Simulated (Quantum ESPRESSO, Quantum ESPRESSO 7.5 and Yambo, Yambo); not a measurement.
## BiP (buckled honeycomb monolayer): G0W0 with Yambo, start to end

How does a plane-wave GW calculation on BiP (buckled honeycomb monolayer) run from the first input to the gap?

Method: PBE and many-body steps on it, plane waves, in Quantum ESPRESSO 7.5 and Yambo 5.3.0.

This is a report of a sequence of runs, with most program output left out.

## 1. The structure

The cell holds 2 atoms: 1 P and 1 Bi. Its edges and angles: a = 3.888 Å, b = 3.888 Å, c = 14.000 Å, α = 90.0°, β = 90.0°, γ = 120.0°. Vacuum lies along c.

The structure was relaxed with PBE. The runs that relaxed it are not among those shown.

## 2. Ground state

This step: Quantum ESPRESSO 7.5; DFT, PBE with spin-orbit coupling, plane waves, norm-conserving pseudopotentials.

The ground-state density comes first.

pw.in

```
&control
  calculation = 'scf'
  prefix = 'x'
  outdir = 'o'
  pseudo_dir = 'pseudo'
/
&system
  ibrav = 0
  nat = 2
  ntyp = 2
  ecutwfc = 76.0
  nbnd = 38
  force_symmorphic = .true.
  noncolin = .true.
  lspinorb = .true.
/
&electrons
  conv_thr = 1e-10
  electron_maxstep = 80
  mixing_beta = 0.5
/
ATOMIC_SPECIES
  P 30.974 P.upf
  Bi 208.98 Bi.upf
CELL_PARAMETERS angstrom
  3.8880174060 -0.0000000000 0.0000000000
  -1.9440087030 3.3671218440 0.0000000000
  0.0000000000 0.0000000000 14.0000000000
ATOMIC_POSITIONS crystal
  P 0.3333333333 0.6666666667 0.4472478389
  Bi 0.6666666667 0.3333333333 0.5527521611
K_POINTS automatic
  9 9 1 0 0 0
```

Command:

```bash
$ OMP_NUM_THREADS=1 mpirun -n 4 pw.x -nk 4 -in pw.in > pw.out
```

It took 89 s on 4 MPI ranks of Arm Neoverse V1, shared host; peak memory 1.3 GiB; 5.9 min of CPU time.

This step gave:

* total energy: -6514.7208 eV
* gap: 1.194 eV
* k of the valence top: 0, 0, 0
* k of the conduction bottom: 0, 0.3333, 0
* least direct gap: 1.206 eV

The gap is indirect, with the least direct gap 0.012 eV higher.

## 3. Bands along the symmetry lines

The cheap functional maps the bands first; the places of the edges decide which points the dearer methods must see.

pw.in

```
&control
  calculation = 'bands'
  prefix = 'x'
  outdir = 'o'
  pseudo_dir = 'pseudo'
/
&system
  ibrav = 0
  nat = 2
  ntyp = 2
  ecutwfc = 76.0
  nbnd = 40
  force_symmorphic = .true.
  noncolin = .true.
  lspinorb = .true.
/
&electrons
  conv_thr = 1e-9
  electron_maxstep = 80
  diago_full_acc = .true.
  diago_thr_init = 5e-6
/
ATOMIC_SPECIES
  P 30.974 P.upf
  Bi 208.98 Bi.upf
CELL_PARAMETERS angstrom
  3.8880174060 -0.0000000000 0.0000000000
  -1.9440087030 3.3671218440 0.0000000000
  0.0000000000 0.0000000000 14.0000000000
ATOMIC_POSITIONS crystal
  P 0.3333333333 0.6666666667 0.4472478389
  Bi 0.6666666667 0.3333333333 0.5527521611
K_POINTS crystal
  25
  0.00000000 0.00000000 0.00000000 1
  0.06250000 0.00000000 0.00000000 1
  0.12500000 0.00000000 0.00000000 1
  0.18750000 0.00000000 0.00000000 1
  0.25000000 0.00000000 0.00000000 1
  0.31250000 0.00000000 0.00000000 1
  0.37500000 0.00000000 0.00000000 1
  0.43750000 0.00000000 0.00000000 1
  0.50000000 0.00000000 0.00000000 1
  0.47916667 0.04166667 0.00000000 1
  0.45833333 0.08333333 0.00000000 1
  0.43750000 0.12500000 0.00000000 1
  0.41666666 0.16666666 0.00000000 1
  0.39583333 0.20833333 0.00000000 1
  0.37500000 0.25000000 0.00000000 1
  0.35416666 0.29166666 0.00000000 1
  0.33333333 0.33333333 0.00000000 1
  0.29166666 0.29166666 0.00000000 1
  0.25000000 0.25000000 0.00000000 1
  0.20833333 0.20833333 0.00000000 1
  0.16666666 0.16666666 0.00000000 1
  0.12500000 0.12500000 0.00000000 1
  0.08333333 0.08333333 0.00000000 1
  0.04166667 0.04166667 0.00000000 1
  0.00000000 0.00000000 0.00000000 1
```

The job ended after 55 s (4 MPI ranks; peak memory 0.83 GiB; 3.6 min of CPU time).

Numbers from this step:

* gap: 1.180 eV
* k of the valence top: 0, 0, 0
* k of the conduction bottom: 0.3125, 0, 0
* least direct gap: 1.206 eV

The gap is 1.180 eV, −0.014 eV from the run before at this level.

The electronic bands at the labelled points (eV, zero at the top of the highest filled band):

```tsv
point	band 25	band 26	band 27	band 28	band 29	band 30	band 31	band 32
Γ	-0.21	-0.21	0.00	0.00	1.21	1.21	2.82	2.82
halfway	-1.40	-1.09	-0.52	-0.34	1.29	1.60	3.03	3.80
M	-1.87	-1.87	-1.29	-1.29	1.62	1.62	2.87	2.87
halfway	-2.61	-1.95	-1.51	-1.36	1.98	2.31	2.88	3.47
K	-2.50	-1.76	-1.71	-1.58	1.56	2.03	3.15	3.84
halfway	-2.35	-1.72	-0.64	-0.37	1.96	2.33	2.77	3.36
Γ	-0.21	-0.21	0.00	0.00	1.21	1.21	2.82	2.82
```

## 4. Empty states on the mesh, 6×6×1 mesh, 132 bands

The sums over transitions need many empty states on a uniform mesh; this step solves for them.

pw.in

```
&control
  calculation = 'nscf'
  prefix = 'x'
  outdir = 'o'
  pseudo_dir = 'pseudo'
/
&system
  ibrav = 0
  nat = 2
  ntyp = 2
  ecutwfc = 76.0
  nbnd = 132
  force_symmorphic = .true.
  noncolin = .true.
  lspinorb = .true.
/
&electrons
  conv_thr = 1e-9
  electron_maxstep = 80
  diago_full_acc = .true.
  diago_thr_init = 5e-6
/
ATOMIC_SPECIES
  P 30.974 P.upf
  Bi 208.98 Bi.upf
CELL_PARAMETERS angstrom
  3.8880174060 -0.0000000000 0.0000000000
  -1.9440087030 3.3671218440 0.0000000000
  0.0000000000 0.0000000000 14.0000000000
ATOMIC_POSITIONS crystal
  P 0.3333333333 0.6666666667 0.4472478389
  Bi 0.6666666667 0.3333333333 0.5527521611
K_POINTS automatic
  6 6 1 0 0 0
```

The job ended after 1.8 min (4 MPI ranks; peak memory 1.6 GiB).

Numbers from this step:

```yaml
gap: 1.194 eV
k_of_the_valence_top: 0, 0, 0
k_of_the_conduction_bottom: 0, 0.3333, 0
least_direct_gap: 1.206 eV
k_points_computed: 7
lowest_point_of_the_top_converged_band_above_the_valence_top: 24.08 eV
```

On this mesh the gap is 1.194 eV.

## 5. Conversion and set-up

This step: Yambo 5.3.0; conversion and set-up on PBE with spin-orbit coupling, plane waves, norm-conserving pseudopotentials.

The states are converted to the many-body program's format and the q mesh is built.

Command:

```bash
$ (cd o/x.save; p2y > p2y.log; mv SAVE ../..); yambo > setup.log
```

## 6. Screening and self-energy, 6×6×1 mesh, 132 bands, screening to 74.8 eV

Now the one-shot GW correction: screening in the RPA, then the self-energy of the levels asked for.

This step: G0W0 on PBE with spin-orbit coupling, plane waves, norm-conserving pseudopotentials.

gw1.in

```
HF_and_locXC
gw0
dyson
ppa
em1d
rim_cut
rim_w
RandQpts= 3000000
RandGvec= 100 RL
CUTGeo= "slab z"
RandGvecW= 9 RL
EXXRLvcs= 76 Ry
VXCRLvcs= 304 Ry
Chimod= "HARTREE"
% BndsRnXp
 1 | 132 |
%
NGsBlkXp= 5.5 Ry
% LongDrXp
 1 | 1 | 0 |
%
% GbndRnge
 1 | 132 |
%
DysSolver= "n"
ExtendOut
PPAPntXp= 27.21138 eV
% QPkrange
 1 | 7 | 23 | 32 |
%
```

Command:

```bash
$ OMP_NUM_THREADS=1 mpirun -n 4 yambo -F gw1.in -J gw1 -C gw1 > gw1.log
```

Numbers from this step:

```
G0W0 gap on the mesh                         : 1.978 eV
starting gap on the mesh                     : 1.194 eV
k of the valence top                         : 0, 0, 0
k of the conduction bottom                   : 0, 0.3333, 0
least direct G0W0 gap on the computed points : 2.118 eV
Z at the valence top                         : 0.7184
Z at the conduction bottom                   : 0.7317
```

The gap on the mesh goes from 1.19 eV to 1.98 eV, a correction of +0.78 eV.

Limits: finite bands, cutoff and mesh. v1 is the top filled band, c1 the lowest empty one. Levels before and after the correction, in eV, zero at the valence-band top of each column:

```tsv
	conduction bottom	valence top
Kohn-Sham	1.19	0.00
G0W0	1.98	0.00
```

```tsv
	level	energy (eV)
Kohn-Sham	Γ v3	-0.209
Kohn-Sham	Γ v2-v1	0.000
Kohn-Sham	Γ c1-c2	1.206
Kohn-Sham	Γ c3	2.817
Kohn-Sham	(0 0.333 0) v3	-1.424
Kohn-Sham	(0 0.333 0) v2	-0.835
Kohn-Sham	(0 0.333 0) v1	-0.630
Kohn-Sham	(0 0.333 0) c1	1.194
Kohn-Sham	(0 0.333 0) c2	1.553
Kohn-Sham	(0 0.333 0) c3	2.985
G0W0	Γ v3	-0.380
G0W0	Γ v2-v1	0.000
G0W0	Γ c1-c2	2.118
G0W0	Γ c3	3.832
G0W0	(0 0.333 0) v3	-1.556
G0W0	(0 0.333 0) v2	-1.016
G0W0	(0 0.333 0) v1	-0.835
G0W0	(0 0.333 0) c1	1.978
G0W0	(0 0.333 0) c2	2.317
G0W0	(0 0.333 0) c3	3.924
```

## 7. Where the time went

Times are wall times on the hardware named with each run, good to a factor of about two.

```tsv
step	time	memory (GiB)
ground state	89 s	1.3
bands along the symmetry lines	55 s	0.83
empty states on the mesh	1.8 min	1.6
```

## 8. Outcome

- PBE gap: 1.18 eV, indirect (only 26 meV under the direct gap)
- G0W0 gap on the mesh: 1.98 eV
- GW settings: 6×6×1 mesh, 132 bands, screening to 74.8 eV, Godby-Needs plasmon pole
- known limits: not at the basis limit

What this shows: G0W0 moves the gap on the mesh from 1.19 eV to 1.98 eV (+0.78 eV), with Z of 0.72 and 0.73 at the edges. The dearest step here is «screening and self-energy». Bands and cutoff are finite, so the gap is not at the basis limit. The miss can reach some tenths of an eV and take either sign; the mesh is an error of its own.

[Paths, hosts, dates, memory and timing lines, banners, echoed tables and standing remarks are left out of the program output.]

[Logs are printed without paths, hosts, clocks, repeated set-up lines and the standing remarks that a program may print on its own settings, such as how far it seeks lower states.]

[Runs of the session that timed out or met a known fault of the program may be left out.]

[Hosts, paths, dates, database ids (printed as entryN), source tags and the programs' standing remarks are cut or masked in the printed files.]
